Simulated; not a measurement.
# The stack of 1T-PtSe2 under 1T-CaCl2, shifted by a third of the diagonal between two gates, part 2 of 3

Aim: screening and gap of the neutral stack of 1T-PtSe2 under 1T-CaCl2, shifted by a third of the diagonal between oppositely charged gates.

Plane-wave DFT, PBE-D3(BJ), built-in PAW (the session's first sound run).

So far. Step 2 (Relaxing the slab): The lattice constant a goes from 3.756 to 3.817 Å.

**3. Gated layer, displacement field 0**

The slab is cut off from its images along the normal. Two sheets of opposite charge stand for the gates, so the stack stays neutral in a displacement field; barriers ahead of the sheets keep electrons from leaking to them. The uncharged case sets the zero.

The cell differs from the one that the last finished run ended in (c 41.030 → 47.227 Å).

The input, input.yaml:

```yaml
crystal:
  lattice:
    - [3.8172999592, 0.0, 0.0]
    - [-1.9086499796, 3.3058787385, 0.0]
    - [0.0, 0.0, 47.2268525201]
  atoms:
    - { symbol: Se, position: [0.6666666667, 0.3333333333, 0.4086658113] }
    - { symbol: Pt, position: [0.0, 0.0, 0.4354439539] }
    - { symbol: Se, position: [0.3333333333, 0.6666666667, 0.462076755] }
    - { symbol: Cl, position: [0.0, 0.0, 0.5262405314] }
    - { symbol: Ca, position: [0.3333333333, 0.6666666667, 0.5586789967] }
    - { symbol: Cl, position: [0.6666666667, 0.3333333333, 0.5913341887] }
  periodic: [true, true, false]
  symmetry: { detect: true }
kpoints:
  mp_grid: { grid: [24, 24, 1] }
  band_path:
    path: [[0, 0, 0], [0.5, 0, 0], [0.33333333, 0.33333333, 0], [0, 0, 0]]
    npoints: 16
hamiltonian:
  xc: pbe
  dispersion: d3bj
scf:
  occupations: { method: fermi_dirac, width: 0.05 }
  convergence: { dr2_threshold: 1.0e-10 }
output:
  forces: true
  eigenvalues: true
  dos: { projected: true, e_range: [-3, 3], de: 0.01 }
  write_potential: true
  write_density: true
  volumetric_format: npy
  elf: true
external_charges:
  - { charge: 0, barrier: 10, axis: 3, height: 32.427, sigma: 0.25 }
  - { charge: 0, barrier: 10, axis: 3, height: 14.8, sigma: 0.25 }
```

Launch:

```bash
> dft run input.yaml --threads 4 --pin off --max-ram 6144MiB --backend cpu --events-out ev --progress --plain --runs-dir out
```

Numbers of over 12 decimals in the logs are rounded to 6 here.

The log of the run:

```text
[...]
Crystal: 6 atoms, lattice volume = 595.981 Å³
Basis set: ecut = 420 eV, 11641 PW (Γ), exchange–correlation on 54×54×640 points (8 copies of the dense FFT grid, shifted against one another)
Bands: 45, of which v1, the nominal top of the filled ones, is band 37 counted from 1 (36 counted from 0)
Symmetry: 6 space group operations
[...]
k-points: 61 of 576 (time reversal used)
[...]
SCF iter   1: F=—  HF=-27446.772663 eV  |F-HF|=—  |Δ(HF+E_count)|=         —  Δρ=1.07e-3  dr2=2.44e-2  ethr=1.77e-3  ⟨swp⟩=22.3  Hψ=24487  notcnv=0  defer=36
[...]
SCF iter  13: F=-27446.778270 eV  HF=-27446.778270 eV  |F-HF|=2.84e-10  |Δ(HF+E_count)|=  1.24e-10  Δρ=2.90e-8  dr2=2.81e-11  ethr=1.00e-12  ⟨swp⟩=8.0  Hψ=15272  notcnv=0
SCF 1 converged in 13 iterations: F = -27446.778270 eV  dr2 = 2.81e-11
[...]
NSCF: frozen V_eff on 49 k-points
[...]
SCF converged after 13 iterations
Free energy (F): -27446.778270 eV
[...]
Internal energy: -27446.778270 eV  (E = F + TS)
E sigma→0 (E₀):  -27446.778270 eV
Entropy (-TS):   -0.000001 eV (-0.000 meV/atom)
Fermi energy:    -4.965762 eV
[...]
--- Forces (eV/Å), atoms and charges each counted from 1 ---
  atom   1  Se    -0.00000000    -0.00000000     0.00255626
  atom   2  Pt     0.00000000     0.00000000    -0.00295263
  atom   3  Se     0.00000000     0.00000000     0.00114785
  atom   4  Cl     0.00000000    -0.00000000     0.00031754
  atom   5  Ca     0.00000000    -0.00000000    -0.00043955
  atom   6  Cl     0.00000000     0.00000000    -0.00014039
  external charge   1     0.00000000     0.00000000     0.00007952
  external charge   2     0.00000000     0.00000000    -0.00056918
  max |Σ_I F_I| component, the external charges' with the atoms': 5.60e-7 eV/Å
--- Band table (eV; the first three rows and the last of 61) ---
  k-point 0: bands = [... 33 lower, -6.7863, -6.0717, -5.8607, -5.8607, -2.8653, -2.8653, -1.7215, -1.7215, ... 4 higher]
  k-point 1: bands = [... 33 lower, -6.8742, -6.0463, -5.8598, -5.8404, -2.9953, -2.8939, -1.7555, -1.6989, ... 4 higher]
  k-point 2: bands = [... 33 lower, -7.0928, -5.9733, -5.8632, -5.8073, -3.3173, -2.9692, -1.8503, -1.6400, ... 4 higher]
  k-point 60: bands = [... 33 lower, -8.1754, -7.6790, -6.7163, -6.7075, -3.9390, -3.9328, -1.4165, -1.4122, ... 4 higher]
```

The job ended after 1.9 min (4 threads of Arm Neoverse V1, shared host; peak memory 1.9 GiB).

Numbers from this step:

- gap along the path: 1.271 eV
- smallest direct gap along the path: 1.329 eV
- gap, the smaller of path and mesh: 1.271 eV
- potential beyond the upper barrier and gate, less the barrier, from the Fermi level: 4.938 eV

Running mean over a fixed 2.5 Å (it still follows the layers) of the planar mean; beyond a gate it holds the 10 eV model barrier. Table of electron's electrostatic potential energy less the Fermi level by z:

```
z (Å)  electron's electrostatic potential energy less the Fermi level (eV)
    4                                                                 15.0
    6                                                                 15.0
    8                                                                 15.0
   10                                                                 15.0
   12                                                                 15.0
   14                                                                 13.2
   16                                                                 5.50
   18                                                                 2.42
   20                                                                -7.61
   22                                                                -3.05
   24                                                                0.214
   26                                                                -6.27
   28                                                                -2.34
   30                                                                 4.66
   32                                                                 8.24
   34                                                                 14.9
   36                                                                 14.9
   38                                                                 14.9
   40                                                                 14.9
   42                                                                 14.9
```

The density of states has structure finer than the step of the table below, so its rows give means over 0.2 eV, whole bins alone (the curve runs from -3 to 2.61 eV). Peaks (eV: height): -2.98: 18.2, -2.08: 7.66, -0.95: 8.23, -0.70: 5.04, 0.95: 7.81, 1.33: 6.89.

The density of states by energy, zero at the Fermi level of the run, which the smearing sets inside the gap; means over each step:

```
energy (eV)  density of states (states/eV a cell)
       -2.8                                  3.30
       -2.6                                  1.98
       -2.4                                  1.54
       -2.2                                  1.96
       -2.0                                  4.38
       -1.8                                  2.74
       -1.6                                  2.90
       -1.4                                  2.56
       -1.2                                  2.60
       -1.0                                  4.16
       -0.8                                  3.12
       -0.6                                 0.719
       -0.4                                     0
       -0.2                                     0
        0.0                                     0
        0.2                                     0
        0.4                                     0
        0.6                                 0.468
        0.8                                  2.28
        1.0                                  3.72
        1.2                                  3.32
        1.4                                  4.60
        1.6                                  2.27
        1.8                                  2.60
        2.0                                 0.928
        2.2                                  1.55
        2.4                                  1.67
```

Projected DOS per atom over height of the atomic layer and energy from the Fermi level. Layers: Se Pt Se Cl Ca Cl from below.

Values in states/eV, 22 rows by 6 columns, each cell a mean:
```
0.0 0.0 0.0 0.0 0.0 0.0
0.0 0.0 0.0 0.0 0.0 0.0
0.3 0.3 0.3 0.0 0.0 0.0
0.9 0.7 0.9 0.0 0.0 0.0
1.3 1.1 1.3 0.0 0.0 0.0
1.2 1.0 1.1 0.0 0.0 0.0
1.2 1.1 1.2 0.0 0.0 0.0
0.4 0.4 0.4 0.0 0.0 0.0
0.0 0.0 0.0 0.0 0.0 0.0
0.0 0.0 0.0 0.0 0.0 0.0
0.0 0.0 0.0 0.0 0.0 0.0
0.0 0.0 0.0 0.0 0.0 0.0
0.3 0.0 0.4 0.0 0.0 0.0
1.5 0.4 1.6 0.0 0.0 0.0
1.2 0.7 1.1 0.0 0.0 0.0
0.9 0.8 0.9 0.0 0.0 0.0
0.9 0.9 0.9 0.0 0.0 0.0
1.1 1.0 1.1 0.0 0.0 0.0
1.0 1.2 1.0 0.0 0.0 0.0
0.4 0.7 0.4 0.0 0.0 0.0
0.6 1.1 0.6 0.0 0.0 0.0
0.6 4.7 0.6 0.0 0.0 0.0
```
Columns: height of the atomic layer (Å) from 19.3 to 27.9 (not evenly spaced); rows upwards: energy from the Fermi level (eV) from -2.98 to 2.57.

The electronic bands at the labelled points (eV, zero at the Fermi level of the run, which the smearing sets inside the gap):

```
  point  band 34  band 35  band 36  band 37  band 38  band 39  band 40  band 41
      Γ    -1.82    -1.11    -0.89    -0.89     2.10     2.10     3.24     3.24
halfway    -2.87    -1.34    -1.27    -0.79     0.62     1.74     2.54     3.67
      M    -3.00    -2.73    -2.65    -1.96     1.48     1.91     2.05     3.95
halfway    -3.09    -2.91    -1.87    -1.75     1.22     1.37     2.53     4.16
      K    -3.21    -2.71    -1.75    -1.74     1.03     1.03     3.55     3.55
halfway    -2.95    -1.61    -1.47    -0.71     0.98     1.07     2.85     3.15
      Γ    -1.82    -1.11    -0.89    -0.89     2.10     2.10     3.24     3.24
```

Valence density in the ca plane at fractional y = 0.000, with atoms of Pt and Cl within 0.2 Å of it. It is the smooth field of the valence electrons, not physical close to the nuclei.

Ten steps, logarithmic in the rise over the least value, from '0' (0 e/Å³) to '9' (11 e/Å³), each cell a mean:
```
00001368997421001355555310000000000000000000
00001246775311000235554210000000000000000000
00011233443221000123332111111110000000000000
00112222222222100001111111122211000000000000
00122222122222100000001122223221000000000000
00122222222222100000111112222221000000000000
00012223332221100012221111112110000000000000
00011235654211000134443210011100000000000000
00001358886311001245554210000000000000000000
00001379997421001355255310000000000000000000
```
Columns run along c (16.0 Å, from fractional 0.37 to 0.71 of the cell), rows up along a (3.8 Å). Atoms in or near the plane, at fractional coordinates: Pt at (0.44, 0.00), Cl at (0.53, 0.00).

ELF in the ca plane at fractional y = 0.000, with atoms of Pt and Cl within 0.2 Å of it. It is the smooth field of the valence electrons, not physical close to the nuclei.

Ten even steps from '0' (0.00) to '9' (0.89), each cell a mean:
```
00000000001346776431002799679861000000000000
00000000012234664322000599999730011110000000
00000001234443333444210268987300035543100000
00000013566654223566530014441000147876310000
00000124677664223567751000000011158987420000
00000024577664223567641001110000158886410000
00000012345553223555410036774100147764210000
00000000112333443332100389998510023321000000
00000000001235775321001699899841000000000000
00000000001357777531002898459961000000000000
```
Columns run along c (16.0 Å, from fractional 0.32 to 0.66 of the cell), rows up along a (3.8 Å). Atoms in or near the plane, at fractional coordinates: Pt at (0.44, 0.00), Cl at (0.53, 0.00).

Electrostatic potential energy in the ca plane at fractional y = 0.000, with atoms of Pt and Cl within 0.2 Å of it. With pseudopotentials it is smooth inside the atoms' cores, unlike the true potential.

Ten even steps from '0' (-57 eV) to '9' (0 eV), each cell a mean:
```
99999999999960000599999971004899999999999999
99999999999984114799999986347899999999999999
99999999999998778899999999888888999999999999
99999999999889999889999999999888899999999999
99999999998889999888999999998888888999999999
99999999998889999888999999998888889999999999
99999999999998888999999999999888899999999999
99999999999987446899999998678999999999999999
99999999999972001699999983125899999999999999
99999999999950000589999960003899999999999999
```
Columns run along c (16.0 Å, from fractional 0.32 to 0.66 of the cell; values clipped at the 3rd and 97th percentile), rows up along a (3.8 Å). Atoms in or near the plane, at fractional coordinates: Pt at (0.44, 0.00), Cl at (0.53, 0.00).

The gap, the smaller of path and mesh, is 1.271 eV.

**4. Gated layer, displacement field 1.81 V/nm**

input.yaml: that of step 3 with these lines changed.

```diff
@@ -28,3 +28,2 @@
   eigenvalues: true
-  dos: { projected: true, e_range: [-3, 3], de: 0.01 }
   write_potential: true
@@ -32,5 +31,6 @@
   volumetric_format: npy
-  elf: true
 external_charges:
   - { charge: 0, barrier: 10, axis: 3, height: 32.427, sigma: 0.25 }
+  - { charge: -0.01262, axis: 3, height: 33.927, sigma: 0.5 }
   - { charge: 0, barrier: 10, axis: 3, height: 14.8, sigma: 0.25 }
+  - { charge: 0.01262, axis: 3, height: 13.3, sigma: 0.5 }
```

The log of the run:

```text
[...]
Crystal: 6 atoms, lattice volume = 595.981 Å³
Basis set: ecut = 420 eV, 11641 PW (Γ), exchange–correlation on 54×54×640 points (8 copies of the dense FFT grid, shifted against one another)
Bands: 45, of which v1, the nominal top of the filled ones, is band 37 counted from 1 (36 counted from 0)
Symmetry: 6 space group operations
[...]
k-points: 61 of 576 (time reversal used)
[...]
SCF iter   1: F=—  HF=-27447.840885 eV  |F-HF|=—  |Δ(HF+E_count)|=         —  Δρ=2.91e-2  dr2=5.94e0  ethr=3.10e-3  ⟨swp⟩=22.6  Hψ=25153  notcnv=0  defer=9
[...]
SCF iter  15: F=-27446.765920 eV  HF=-27446.765920 eV  |F-HF|=1.16e-10  |Δ(HF+E_count)|=  5.82e-11  Δρ=4.81e-8  dr2=9.91e-11  ethr=1.00e-12  ⟨swp⟩=26.1  Hψ=21660  notcnv=0
SCF 1 converged in 15 iterations: F = -27446.765920 eV  dr2 = 9.91e-11
[...]
SCF converged after 15 iterations
Free energy (F): -27446.765920 eV
[...]
Internal energy: -27446.765919 eV  (E = F + TS)
E sigma→0 (E₀):  -27446.765920 eV
Entropy (-TS):   -0.000001 eV (-0.000 meV/atom)
Fermi energy:    -5.166839 eV
[...]
--- Forces (eV/Å), atoms and charges each counted from 1 ---
  atom   1  Se     0.00000000    -0.00000000     0.00434736
  atom   2  Pt     0.00000000     0.00000000    -0.01011846
  atom   3  Se     0.00000000     0.00000000     0.00851549
  atom   4  Cl     0.00000000    -0.00000000    -0.05684157
  atom   5  Ca     0.00000000     0.00000000     0.10917316
  atom   6  Cl     0.00000000     0.00000000    -0.05442130
  external charge   1     0.00000000     0.00000000     0.00006423
  external charge   2     0.00000000     0.00000000    -0.00114186
  external charge   3     0.00000000     0.00000000    -0.00071919
  external charge   4     0.00000000     0.00000000     0.00114179
  max |Σ_I F_I| component, the external charges' with the atoms': 3.58e-7 eV/Å
--- Band table (eV; the first three rows and the last of 61) ---
  k-point 0: bands = [... 33 lower, -6.9914, -6.2682, -6.0636, -6.0636, -3.0679, -3.0679, -1.6463, -1.6463, ... 4 higher]
  k-point 1: bands = [... 33 lower, -7.0783, -6.2474, -6.0628, -6.0400, -3.1979, -3.0965, -1.6808, -1.6236, ... 4 higher]
  k-point 2: bands = [... 33 lower, -7.2956, -6.1833, -6.0661, -5.9999, -3.5198, -3.1719, -1.7757, -1.5652, ... 4 higher]
  k-point 60: bands = [... 33 lower, -8.3769, -7.8715, -6.9265, -6.9019, -4.1450, -4.1319, -1.3459, -1.3323, ... 4 higher]
```

Wall time 1.8 min (4 threads); peak memory 1.7 GiB; 7 min of CPU time.

This step gave:

* gap along the path: 1.268 eV
* smallest direct gap along the path: 1.327 eV
* gap, the smaller of path and mesh: 1.268 eV
* potential beyond the upper barrier and gate, less the barrier, from the Fermi level: 6.224 eV

The electronic bands at the labelled points (eV, zero at the Fermi level of the run, which the smearing sets inside the gap):

```
  point  band 34  band 35  band 36  band 37  band 38  band 39  band 40  band 41
      Γ    -1.82    -1.10    -0.90    -0.90     2.10     2.10     3.52     3.52
halfway    -2.87    -1.34    -1.27    -0.79     0.62     1.74     2.81     3.95
      M    -3.00    -2.73    -2.66    -1.96     1.48     1.91     2.32     3.95
halfway    -3.09    -2.91    -1.87    -1.75     1.22     1.36     2.80     4.43
      K    -3.21    -2.70    -1.76    -1.74     1.02     1.03     3.82     3.83
halfway    -2.95    -1.61    -1.47    -0.71     0.97     1.07     3.13     3.42
      Γ    -1.82    -1.10    -0.90    -0.90     2.10     2.10     3.52     3.52
```

Force by atom:

```
atom  x (eV/Å)  y (eV/Å)  z (eV/Å)   size
 Se1     0.000     0.000     0.004  0.004
 Pt2     0.000     0.000    -0.010  0.010
 Se3     0.000     0.000     0.009  0.009
 Cl4     0.000     0.000    -0.057  0.057
 Ca5     0.000     0.000     0.109  0.109
 Cl6     0.000     0.000    -0.054  0.054
```

The gap, the smaller of path and mesh, is 1.268 eV.

**5. Gated layer, displacement field -1.81 V/nm**

input.yaml: that of step 4 with these lines changed.

```diff
@@ -33,4 +33,4 @@
   - { charge: 0, barrier: 10, axis: 3, height: 32.427, sigma: 0.25 }
-  - { charge: -0.01262, axis: 3, height: 33.927, sigma: 0.5 }
+  - { charge: 0.01262, axis: 3, height: 33.927, sigma: 0.5 }
   - { charge: 0, barrier: 10, axis: 3, height: 14.8, sigma: 0.25 }
-  - { charge: 0.01262, axis: 3, height: 13.3, sigma: 0.5 }
+  - { charge: -0.01262, axis: 3, height: 13.3, sigma: 0.5 }
```

The log of the run:

```text
[...]
Crystal: 6 atoms, lattice volume = 595.981 Å³
Basis set: ecut = 420 eV, 11641 PW (Γ), exchange–correlation on 54×54×640 points (8 copies of the dense FFT grid, shifted against one another)
Bands: 45, of which v1, the nominal top of the filled ones, is band 37 counted from 1 (36 counted from 0)
Symmetry: 6 space group operations
[...]
k-points: 61 of 576 (time reversal used)
[...]
--- Band table (eV; the first three rows and the last of 61) ---
  k-point 0: bands = [... 33 lower, -6.5866, -5.8782, -5.6624, -5.6624, -2.6674, -2.6674, -1.7994, -1.7994, ... 4 higher]
  k-point 1: bands = [... 33 lower, -6.6753, -5.8497, -5.6616, -5.6445, -2.7976, -2.6959, -1.8334, -1.7768, ... 4 higher]
  k-point 2: bands = [... 33 lower, -6.8947, -5.7695, -5.6650, -5.6172, -3.1196, -2.7712, -1.9285, -1.7266, ... 4 higher]
  k-point 60: bands = [... 33 lower, -7.9782, -7.4885, -6.5175, -6.5107, -3.7384, -3.7377, -1.4954, -1.4901, ... 4 higher]
[key lines of the parts left out:]
SCF converged after 16 iterations
Free energy (F): -27446.764525 eV
Fermi energy:    -4.768792 eV
```

Wall time 1.8 min (4 threads); peak memory 1.7 GiB; 7.1 min of CPU time.

Electronic bands along the path, in eV, zero at the Fermi level of the run, which the smearing sets inside the gap:

```
  point  band 34  band 35  band 36  band 37  band 38  band 39  band 40  band 41
      Γ    -1.82    -1.11    -0.89    -0.89     2.10     2.10     2.97     2.97
halfway    -2.87    -1.34    -1.27    -0.79     0.62     1.74     2.26     3.39
      M    -3.00    -2.73    -2.65    -1.96     1.47     1.78     1.91     3.94
halfway    -3.09    -2.92    -1.87    -1.74     1.22     1.37     2.25     3.89
      K    -3.21    -2.72    -1.75    -1.74     1.03     1.03     3.27     3.28
halfway    -2.95    -1.61    -1.47    -0.71     0.98     1.07     2.57     2.87
      Γ    -1.82    -1.11    -0.89    -0.89     2.10     2.10     2.97     2.97
```

The gap, the smaller of path and mesh, is 1.272 eV.

[end of part 2 of 3]

[Logs are printed without paths, hosts, clocks, repeated set-up lines and the standing remarks that a program may print on its own settings, such as how far it seeks lower states.]

[Hosts, paths, dates, database ids (printed as entryN), source tags and the programs' standing remarks are cut or masked in the printed files.]

[Maps of the electrostatic potential energy from the program leave out the sawtooth potential of an applied field or a dipole correction, so their vacuum need not be flat; planar profiles and work functions include it.]
